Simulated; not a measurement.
# MoSSe/MoSSe (bilayer of trigonal-prismatic sheets): band edges against the vacuum level

Aim: where the band edges of MoSSe/MoSSe (bilayer of trigonal-prismatic sheets) lie below the vacuum, level by level.

Calculated with an electronic-structure code; density functionals and G0W0, plane waves, PAW, Coulomb interaction cut off across the vacuum.

## 1. Starting point

The cell holds 6 atoms: 2 Mo, 2 S and 2 Se. Cell: a = 3.214 Å, b = 3.214 Å, c = 42.100 Å, α = 90.0°, β = 90.0°, γ = 120.0°. Regions: layer 1 (MoSSe), 3 atoms (1 Mo, 1 S and 1 Se); layer 2 (MoSSe), 3 atoms (1 Mo, 1 S and 1 Se). Vacuum lies along c.

The structure was relaxed with PBE-D3(BJ). The runs that relaxed it are not among those shown. The Coulomb interaction is cut off across the vacuum.

## 2. PBE, 9×9×1 mesh

Levels along a band path, at the cheap level, show where the edges lie and whether the meshes to come will hold them.

This step: DFT, PBE, plane waves, PAW; PAW set soft_1.

Input file input.yaml:

```yaml
crystal:
  lattice:
    - [3.2141759517, 0.0, 0.0]
    - [-1.6070879759, 2.7835580264, 0.0]
    - [0.0, 0.0, 42.1]
  atoms:
    - { symbol: Mo, position: [0.3333333333, 0.6666666667, 0.4283084347] }
    - { symbol: S, position: [0.6666666667, 0.3333333333, 0.4647256237] }
    - { symbol: Se, position: [0.6666666667, 0.3333333333, 0.3877092541] }
    - { symbol: Mo, position: [0.6666666667, 0.3333333333, 0.5758482621] }
    - { symbol: S, position: [0.3333333333, 0.6666666667, 0.6122907459] }
    - { symbol: Se, position: [0.3333333333, 0.6666666667, 0.5352628189] }
  periodic: [true, true, false]
kpoints:
  mp_grid: { grid: [9, 9, 1] }
  band_path:
    path:
      - [0, 0, 0]
      - [0.5, 0, 0]
      - [0.3333333333333, 0.3333333333333, 0]
      - [0, 0, 0]
    npoints: 10
hamiltonian:
  xc: pbe
  pseudopotentials: { kind: paw, paw: { folder: soft_1 } }
scf:
  occupations: { method: fermi_dirac, width: 0.02 }
  n_extra_bands: 6
output:
  eigenvalues: true
  write_density: true
  write_potential: true
  elf: true
  volumetric_format: npy
```

Started as:

```sh
$ dft run input.yaml --threads 4 --pin off --max-ram 17510MiB --backend cpu --events-out ev --progress --plain --runs-dir out
```

Numbers of over 12 decimals in the logs are rounded to 6 here.

The log of the run:

```text
scf.n_extra_bands = 6 over 36 filled bands (N_el = 72.0): the run solves 42 bands
Engine: dft, x86_64-unknown-linux-gnu
Pseudopotentials: kind: paw
Pseudopotential: Mo, paw, valence charge 14, recommended cutoff 420 eV (normal), soft_1/Mo.paw
Pseudopotential: S, paw, valence charge 6, recommended cutoff 420 eV (normal), soft_1/S.paw
Pseudopotential: Se, paw, valence charge 16, recommended cutoff 420 eV (normal), soft_1/Se.paw
Functional definition: PBE
  parameter kappa = 0.804
  parameter beta = 0.066725
  exchange = pbe_x(kappa = kappa, mu = beta*pi^2/3)
  correlation = pbe_c(beta = beta)
Crystal: 6 atoms, lattice volume = 376.662 Å³
Basis set: ecut = 420 eV, 7473 PW (Γ)
Bands: 42, of which v1, the nominal top of the filled ones, is band 36 counted from 1 (35 counted from 0)
Symmetry: 6 space group operations
Space group: P3m1 (ITA 156), of the structure as read, at distance tolerance 7.2e-5 Å
k-points: 12 of 81 (time reversal used)
Non-local potential: Mo, projectors of the file, l = 0: 3, l = 1: 2, l = 2: 2, l = 3: 1
Non-local potential: S, projectors of the file, l = 0: 2, l = 1: 2, l = 2: 1
Non-local potential: Se, projectors of the file, l = 0: 2, l = 1: 2, l = 2: 3, l = 3: 1
PAW form: soft (Blöchl's): semilocal exchange-correlation on the pseudo side does not see the compensation charge
PAW one-centre angular grid: Mo, 590 points (default); XC on 64 Gauss nodes
PAW one-centre angular grid: S, 110 points (default); XC on 64 Gauss nodes
PAW one-centre angular grid: Se, 590 points (default); XC on 64 Gauss nodes
Initial density: superposition of atomic densities (neutral atoms: chi_scale 0, normalization atom)
Initial wavefunctions: pseudopotential atomic-orbital guess
Functional: x = pbe(κ = 0.804, μ = 0.219515), c = pbe(β = 0.066725)
SCF iter   1: F=—  HF=-22661.420186 eV  |F-HF|=—  |Δ(HF+E_count)|=         —  Δρ=4.30e-2  dr2=1.09e1  ethr=3.10e-3  ⟨swp⟩=15.8  Hψ=3330  notcnv=0
preconditioner: auto → Resta (q_TF=auto, 2.071 Å⁻¹)  ε∞=2.9  [insulator: Δε(μ)=1.226 eV  Ē_g=8.349 eV  σ=0.020 eV  W_gap=1.00  n_scr=26 (ndim 8)  ℏωp=11.5 eV  f_vac=0.687  D(μ)=0.00/eV (n_scr^D=0)  ε∞_Penn≈2.9  vacuum switching on, ρ_ref=5.1e-3 e/Å³]
SCF iter   2: F=—  HF=-22660.088114 eV  |F-HF|=—  |Δ(HF+E_count)|=    1.33e0  Δρ=2.63e-2  dr2=8.81e0  ethr=3.10e-3  ⟨swp⟩=4.9  Hψ=1421  notcnv=0  defer=18
preconditioner: auto → LDOS  [insulator: Δε(μ)=0.080 eV  Ē_g=7.271 eV  σ=0.020 eV  W_gap=0.67  n_scr=26 (ndim 8)  ℏωp=11.5 eV  f_vac=0.688  D(μ)=1.08/eV (n_scr^D=8)  ε∞_Penn≈3.5  β→1.0]
SCF iter   3: F=—  HF=-22659.371574 eV  |F-HF|=—  |Δ(HF+E_count)|=   7.17e-1  Δρ=1.30e-2  dr2=2.93e0  ethr=3.10e-3  ⟨swp⟩=4.8  Hψ=1152  notcnv=0  defer=15
SCF iter   4: F=—  HF=-22659.105849 eV  |F-HF|=—  |Δ(HF+E_count)|=   2.66e-1  Δρ=6.45e-3  dr2=1.14e0  ethr=3.10e-3  ⟨swp⟩=4.1  Hψ=985  notcnv=0  defer=14
SCF iter   5: F=—  HF=-22658.999183 eV  |F-HF|=—  |Δ(HF+E_count)|=   1.07e-1  Δρ=2.97e-3  dr2=1.16e-1  ethr=1.58e-3  ⟨swp⟩=4.1  Hψ=936  notcnv=0  defer=15
SCF iter   6: F=—  HF=-22658.999976 eV  |F-HF|=—  |Δ(HF+E_count)|=   7.93e-4  Δρ=1.84e-3  dr2=8.82e-2  ethr=1.61e-4  ⟨swp⟩=4.2  Hψ=928  notcnv=0  defer=16
SCF iter   7: F=—  HF=-22658.992416 eV  |F-HF|=—  |Δ(HF+E_count)|=   7.56e-3  Δρ=5.18e-4  dr2=5.76e-3  ethr=1.22e-4  ⟨swp⟩=2.8  Hψ=673  notcnv=0  defer=16
SCF iter   8: F=—  HF=-22658.992528 eV  |F-HF|=—  |Δ(HF+E_count)|=   1.12e-4  Δρ=2.50e-4  dr2=2.58e-4  ethr=8.01e-6  ⟨swp⟩=3.6  Hψ=1010  notcnv=0  defer=15
SCF iter   9: F=—  HF=-22658.992601 eV  |F-HF|=—  |Δ(HF+E_count)|=   7.31e-5  Δρ=1.69e-4  dr2=3.65e-4  ethr=3.58e-7  ⟨swp⟩=3.0  Hψ=1094  notcnv=0  defer=15
SCF iter  10: F=—  HF=-22658.992584 eV  |F-HF|=—  |Δ(HF+E_count)|=   1.75e-5  Δρ=7.44e-5  dr2=8.28e-5  ethr=3.58e-7  ⟨swp⟩=2.8  Hψ=795  notcnv=0  defer=15
SCF iter  11: F=—  HF=-22658.992571 eV  |F-HF|=—  |Δ(HF+E_count)|=   1.30e-5  Δρ=1.89e-5  dr2=1.95e-6  ethr=1.15e-7  ⟨swp⟩=2.9  Hψ=813  notcnv=0  defer=15
SCF iter  12: F=—  HF=-22658.992571 eV  |F-HF|=—  |Δ(HF+E_count)|=   2.34e-7  Δρ=6.06e-6  dr2=1.32e-7  ethr=2.71e-9  ⟨swp⟩=3.7  Hψ=1065  notcnv=0  defer=15
SCF iter  13: F=—  HF=-22658.992571 eV  |F-HF|=—  |Δ(HF+E_count)|=   7.70e-8  Δρ=2.72e-6  dr2=1.63e-7  ethr=1.39e-10  ⟨swp⟩=17.0  Hψ=2051  notcnv=0
SCF iter  14: F=—  HF=-22658.992571 eV  |F-HF|=—  |Δ(HF+E_count)|=  1.86e-10  Δρ=1.93e-6  dr2=1.08e-7  ethr=1.83e-10  ⟨swp⟩=2.7  Hψ=669  notcnv=0
SCF iter  15: F=-22658.992571 eV  HF=-22658.992571 eV  |F-HF|=1.46e-8  |Δ(HF+E_count)|=   9.16e-9  Δρ=1.08e-6  dr2=1.63e-8  ethr=1.39e-10  ⟨swp⟩=2.9  Hψ=940  notcnv=0
SCF 1 converged in 15 iterations: F = -22658.992571 eV  dr2 = 1.63e-8
[...]
NSCF: frozen V_eff on 31 k-points
WARN: The output density's exchange-correlation potential varies sharply where the density is thin. Do not read a vacuum level from v_tot or v_xc, or from such a field of the output density. On a cell that repeats whose density bears no net charge and no dipole along the vacuum's axis use v_es (v_loc + v_h of the components); under efield.dipole_correction with no amplitude use v_es + v_field, which holds any externa [...]
SCF converged after 15 iterations
Free energy (F): -22658.992571 eV
Harris-Foulkes:  -22658.992571 eV  (|F-HF|=1.46e-8)
Internal energy: -22658.992571 eV  (E = F + TS)
E sigma→0 (E₀):  -22658.992571 eV
Fermi energy:    -4.709734 eV
--- Per-component energies (eV) ---
  E_band       = -2194.196051
  E_kinetic    = 1279.732116
  E_local      = -357213.883541  (includes V_loc(G=0)·N_el)
  E_nonlocal   = -343.194281
  E_hartree    = 177792.495396
  E_xc         = -702.109488
  E_vxc        = -787.895059  (∫ρ·V_xc dr)
  E_paw        = -11900.362867  (= ΣΔE_a)
  E_vpaw       = -713.942283  (= ΣTr[D̂ρ^β])
  E_aug_tail   = -0.000641  (compensation charges beyond the density's cutoff)
  E_ewald      = 168428.330734
  E_smearing   = -0.000000  (= −TS)
  E_closure    = -0.000000  (closes the sum)
  Σ components = -22658.992571   (vs F -22658.992571, Δ=0.00e0)
--- Band table (eV; the first three rows and the last of 12) ---
  k-point 0: bands = [... 32 lower, -6.4422, -6.4422, -5.7636, -5.1388, -3.0794, -3.0794, -2.7202, -2.7202, ... 2 higher]
  k-point 1: bands = [... 32 lower, -6.6693, -6.4800, -5.7595, -5.3573, -3.3961, -3.1960, -3.0531, -2.7163, ... 2 higher]
  k-point 2: bands = [... 32 lower, -6.7752, -6.7067, -6.3549, -5.8543, -3.9840, -3.4712, -3.3850, -2.8816, ... 2 higher]
  k-point 11: bands = [... 32 lower, -7.9258, -7.4354, -5.9520, -5.3112, -4.2611, -3.6187, -3.2704, -2.5695, ... 2 higher]
```

Run time: 11 s. Hardware: 4 threads of Intel Xeon Platinum 8375C at 2.90GHz (Ice Lake), shared host; peak memory 0.89 GiB; 43 s of CPU time.

This step gave:

```
filled bands                    : 36
gap                             : 0.8709 eV
valence top at                  : Γ
conduction bottom at            : k = (0.167, 0.167, 0.000)
least direct gap                : 1.050 eV
cell height                     : 42.1 Å
thickness between outer atoms   : 9.455 Å
ionisation potential (top face) : 5.840 eV
electron affinity (top face)    : 4.969 eV
```

The gap is indirect, with the least direct gap 0.18 eV higher.

The planar mean of the electrostatic potential energy oscillates, so the rows of the table below give means over windows of 1 Å about each position, cut where the curve ends. Its maxima inside the range that stand out by 2 % of the span (Å: eV): -2.2: -12.5, 0.0: -1.12, 4.1: -11.7. Its minima: -3.1: -23.1, -1.6: -14.1, 3.2: -22.6, 4.5: -13.5.

Table of planar mean of the electrostatic potential energy by height above the sheet's middle; means over each step:

height above the sheet's middle (Å), planar mean of the electrostatic potential energy (eV) and a bar from the least value:
```
      -11       -0.7 ############################
      -10       -0.7 ############################
       -9       -0.7 ############################
       -8       -0.7 ############################
       -7       -0.8 ############################
       -6       -2.6 #########################
       -5       -8.9 #################
       -4      -12.0 ############
       -3      -20.9 
       -2      -13.7 ##########
       -1       -9.0 #################
        0       -1.7 ###########################
        1       -7.4 ###################
        2      -10.1 ###############
        3      -19.5 ##
        4      -14.0 ##########
        5      -10.5 ##############
        6       -0.7 ############################
        7        0.6 ##############################
        8        0.7 ##############################
        9        0.7 ##############################
       10        0.7 ##############################
       11        0.7 ##############################
```

## 3. HSE06, 6×6×1 mesh

HSE06 mixes in a quarter of exact exchange at short range. Exchange couples all pairs of k points, which makes a full band path dear, so levels are read on the mesh and at chosen points.

This step: DFT, HSE06, plane waves, PAW; PAW set soft_1.

Edit input.yaml of step 2 so:

```diff
@@ -14,15 +14,15 @@
 kpoints:
-  mp_grid: { grid: [9, 9, 1] }
+  mp_grid: { grid: [6, 6, 1] }
   band_path:
     path:
-      - [0, 0, 0]
-      - [0.5, 0, 0]
-      - [0.3333333333333, 0.3333333333333, 0]
-      - [0, 0, 0]
-    npoints: 10
+      - [0.0, 0.0, 0.0]
+      - [0.5, 0.0, 0.0]
+      - [0.3333333333, 0.3333333333, 0.0]
+      - [0.1666666667, 0.1666666667, 0.0]
+    npoints: 1
 hamiltonian:
-  xc: pbe
+  xc: hse06
   pseudopotentials: { kind: paw, paw: { folder: soft_1 } }
 scf:
-  occupations: { method: fermi_dirac, width: 0.02 }
+  occupations: { method: fixed }
   n_extra_bands: 6
@@ -30,5 +30 @@
   eigenvalues: true
-  write_density: true
-  write_potential: true
-  elf: true
-  volumetric_format: npy
```

The log of the run:

```text
[...]
davidson cushion auto → on  (no smearing: the cushion is to keep the highest requested band from converging to the state above it; pin scf.eigensolver.cushion to override)
Crystal: 6 atoms, lattice volume = 376.662 Å³
Basis set: ecut = 420 eV, 7473 PW (Γ)
Bands: 42, of which v1, the nominal top of the filled ones, is band 36 counted from 1 (35 counted from 0)
Symmetry: 6 space group operations
[...]
k-points: 7 of 36 (time reversal used)
[...]
iter 1 solved again at ethr=1.51e-2 eV; its pass at ethr=1.00e-1 eV (dr2=1.09e1 eV) is discarded
[...]
SCF iter  10: F=—  HF=-22658.994901 eV  |F-HF|=—  |Δ(HF+E_count)|=   7.42e-2  Δρ=1.06e-3  dr2=3.41e-3  ethr=5.77e-6  ⟨swp⟩=4.9  Hψ=1581  notcnv=0
[...]
NSCF: frozen V_eff on 4 k-points
hybrid SCF converged: 2 outer / 14 inner (+13 warm-up), last move |dexx| = 8.08e-6 eV, tail = 1.13e-7 eV
Stability not checked: this state was not tested for a lower state beside it, because the functional holds exact exchange (a hybrid, or Hartree-Fock), whose exchange loop this test does not read (fock_operator; see scf.lower_state_search)
Free energy (F): -22666.956718 eV
Frozen-core exchange: fock
[...]
Internal energy: -22666.956718 eV  (E = F + TS)
E sigma→0 (E₀):  -22666.956718 eV
Fermi energy:    -5.559075 eV
[...]
--- Band table (eV; the first three rows and the last of 7) ---
  k-point 0: bands = [... 32 lower, -6.9790, -6.9790, -6.2744, -5.5591, -2.8245, -2.8245, -2.4740, -2.4740, ... 2 higher]
  k-point 1: bands = [... 32 lower, -7.4210, -7.1466, -6.5378, -6.0697, -3.6013, -3.0761, -3.0584, -2.6405, ... 2 higher]
  k-point 2: bands = [... 32 lower, -7.6470, -7.4272, -6.9319, -6.7947, -3.7220, -3.6065, -2.9455, -2.8846, ... 2 higher]
  k-point 6: bands = [... 32 lower, -8.7250, -8.1956, -6.4047, -5.6898, -4.2419, -3.5251, -3.0189, -2.2678, ... 2 higher]
  the weakly bound empty levels are not read free of the cell's end (exact_exchange)
```

Wall time 2.8 min (4 threads); peak memory 5.9 GiB; 10 min of CPU time.

Numbers from this step:

```
gap                             : 1.317 eV
valence top at                  : Γ
conduction bottom at            : K
least direct gap                : 1.448 eV
cell height                     : 42.1 Å
thickness between outer atoms   : 9.455 Å
ionisation potential (top face) : 6.311 eV
electron affinity (top face)    : 4.993 eV
exact-exchange fraction         : 0.25
```

The gap stands +0.45 eV against PBE, and the conduction bottom moves to (0.333, 0.333, 0.000).

## 4. G0W0@PBE, 260 bands, 6×6×1 mesh

G0W0 replaces the xc potential by the self-energy, built once from these orbitals. Only a window of levels is corrected, while the sums run over the empty bands that the input names. This step takes PAW set soft_1 files.

This step: G0W0 on PBE, plane waves, PAW; PAW set soft_1.

Edit input.yaml of step 3 so:

```diff
@@ -15,11 +15,4 @@
   mp_grid: { grid: [6, 6, 1] }
-  band_path:
-    path:
-      - [0.0, 0.0, 0.0]
-      - [0.5, 0.0, 0.0]
-      - [0.3333333333, 0.3333333333, 0.0]
-      - [0.1666666667, 0.1666666667, 0.0]
-    npoints: 1
 hamiltonian:
-  xc: hse06
+  xc: pbe
   pseudopotentials: { kind: paw, paw: { folder: soft_1 } }
@@ -27,4 +20,7 @@
   occupations: { method: fixed }
-  n_extra_bands: 6
-output:
-  eigenvalues: true
+gw:
+  n_empty_bands: 224
+  ecut_chi: 41
+  qp_bands: [v2, c2]
+  qp_kpoints: band_edges
+  screening: { model: contour_deformation }
```

The log of the run:

```text
[...]
Crystal: 6 atoms, lattice volume = 376.662 Å³
Basis set: ecut = 420 eV, 7473 PW (Γ)
Bands: 44, of which v1, the nominal top of the filled ones, is band 36 counted from 1 (35 counted from 0)
Symmetry: 6 space group operations
[...]
k-points: 7 of 36 (time reversal used)
[...]
1    38     -3.3196   -14.0028    -3.7348   -18.6646  0.7363    -2.3647    -2.3925  root
[...]
6    35     -5.9487   -19.0676     0.8668   -18.6192  0.7295    -5.5333    -5.5303  root
     6    36     -5.3108   -19.0386     0.8459   -18.6215  0.7298    -4.8850    -4.8819  root
     6    37     -4.2594   -16.0327    -3.4120   -20.4644  0.7259    -3.2095    -3.2395  root
     6    38     -3.6197   -16.0306    -3.4206   -20.4767  0.7251    -2.5616    -2.5942  root
[key lines of the parts left out:]
SCF converged after 12 iterations
Free energy (F): -22658.991996 eV
Fermi energy:    -5.139355 eV
```

Wall time 95 s (4 threads); peak memory 2.5 GiB; 5.8 min of CPU time.

Numbers from this step:

```
bands summed                                 : 260
plane waves in the screening matrix          : 229
G0W0 gap on the mesh                         : 1.295 eV
k of the valence top                         : 0, 0, 0
k of the conduction bottom                   : 0.1667, 0.1667, 0
starting gap on the mesh                     : 0.8739 eV
least direct G0W0 gap on the computed points : 1.642 eV
```

The gap on the mesh goes from 0.87 eV to 1.29 eV, a correction of +0.42 eV. Between the two edge states, bare exchange in place of the xc potential would open the gap by 4.81 eV, and correlation takes back 4.39 eV.

## 5. G0W0@PBE, 591 bands, 6×6×1 mesh

Bands and screening cutoff are moved together, since each hides the error of the other.

Edit input.yaml of step 4 so:

```diff
@@ -20,5 +20,6 @@
   occupations: { method: fixed }
+  convergence: { dr2_threshold: 1.0e-10 }
 gw:
-  n_empty_bands: 224
-  ecut_chi: 41
+  n_empty_bands: 555
+  ecut_chi: 75.0
   qp_bands: [v2, c2]
```

The log of the run:

```text
[...]
Crystal: 6 atoms, lattice volume = 376.662 Å³
Basis set: ecut = 420 eV, 7473 PW (Γ)
Bands: 44, of which v1, the nominal top of the filled ones, is band 36 counted from 1 (35 counted from 0)
Symmetry: 6 space group operations
[...]
k-points: 7 of 36 (time reversal used)
[...]
2    38     -3.7487   -15.3637    -4.0126   -20.0358  0.7154    -3.0753    -3.0892  root *
[...]
6    35     -5.9483   -19.0676     0.5515   -18.6193  0.7231    -5.8453    -5.8450  root
     6    36     -5.3105   -19.0386     0.5263   -18.6215  0.7231    -5.2015    -5.2013  root
     6    37     -4.2590   -16.0327    -3.7548   -20.4645  0.7179    -3.5692    -3.5820  root
     6    38     -3.6195   -16.0306    -3.7641   -20.4767  0.7171    -2.9247    -2.9374  root
[key lines of the parts left out:]
SCF converged after 17 iterations
Free energy (F): -22658.991996 eV
Fermi energy:    -5.139091 eV
```

The job ended after 9 min (4 threads; peak memory 7 GiB).

This step gave:

* bands summed: 591
* plane waves in the screening matrix: 539
* G0W0 gap on the mesh: 1.341 eV
* k of the valence top: 0, 0, 0
* k of the conduction bottom: 0.1667, 0.1667, 0
* starting gap on the mesh: 0.8740 eV
* least direct G0W0 gap on the computed points: 1.619 eV

Against the run with 6×6×1 mesh, 224 empty bands, screening to 41 eV, PAW set soft_1 files, the gap moves by +0.05 eV.

## 6. Edges on one scale

Energies in eV below the vacuum level of the top face. Times are wall times on 4 threads of Intel Xeon Platinum 8375C at 2.90GHz (Ice Lake), shared host, good to a factor of about two.

| level | mesh | ionisation potential | electron affinity | difference | time |
| --- | --- | --- | --- | --- | --- |
| PBE | 9×9×1 | 5.84 | 4.97 | 0.87 | 11 s |
| HSE06 | 6×6×1 | 6.31 | 4.99 | 1.32 | 2.8 min |
| G0W0@PBE, 260 bands | 6×6×1 | 5.44 | 4.15 | 1.29 | 95 s |
| G0W0@PBE, 591 bands | 6×6×1 | 5.78 | 4.44 | 1.34 | 9 min |

## 7. Results

```yaml
pbe: IP 5.84 eV, EA 4.97 eV
hse06: IP 6.31 eV, EA 4.99 eV
g0w0_pbe_591_bands_short_of_the_band_limit: IP 5.78 eV, EA 4.44 eV
estimated_g0w0_limit: IP 6.04 eV, EA 4.67 eV
known_limits: not at the basis limit; coarse mesh for a sheet; no spin-orbit coupling
```

What this shows: From 260 to 591 bands the ionisation potential grows by +0.34 eV while the gap changes by +0.05 eV. A line in one over the bands estimates limits of 6.04 eV and 4.67 eV. Against PBE, G0W0 at that limit moves the valence edge by −0.20 eV and the conduction edge by +0.30 eV. The sheet has a dipole: the vacuum levels of its two faces differ (by 1.40 eV in one of the runs), so the bottom face's values shift. Absolute G0W0 levels, the valence edge above all, usually converge more slowly with bands than the gap, and all values hold for this one mesh. The mesh in the plane is coarse for a sheet; gap and any exciton binding can still move on denser ones. The many-body steps are scalar-relativistic: spin-orbit coupling is not in them.

[Paths, hosts, dates, memory and timing lines, banners, echoed tables and standing remarks are left out of the program output.]

[Logs are printed without paths, hosts, clocks, repeated set-up lines and the standing remarks that a program may print on its own settings, such as how far it seeks lower states.]

[Runs of the session that timed out or met a known fault of the program may be left out.]

[Cells called generated may have been cut or substituted from an entry of the Crystallography Open Database or the Materials Project.]

[Hosts, paths, dates, database ids (printed as entryN), source tags and the programs' standing remarks are cut or masked in the printed files.]
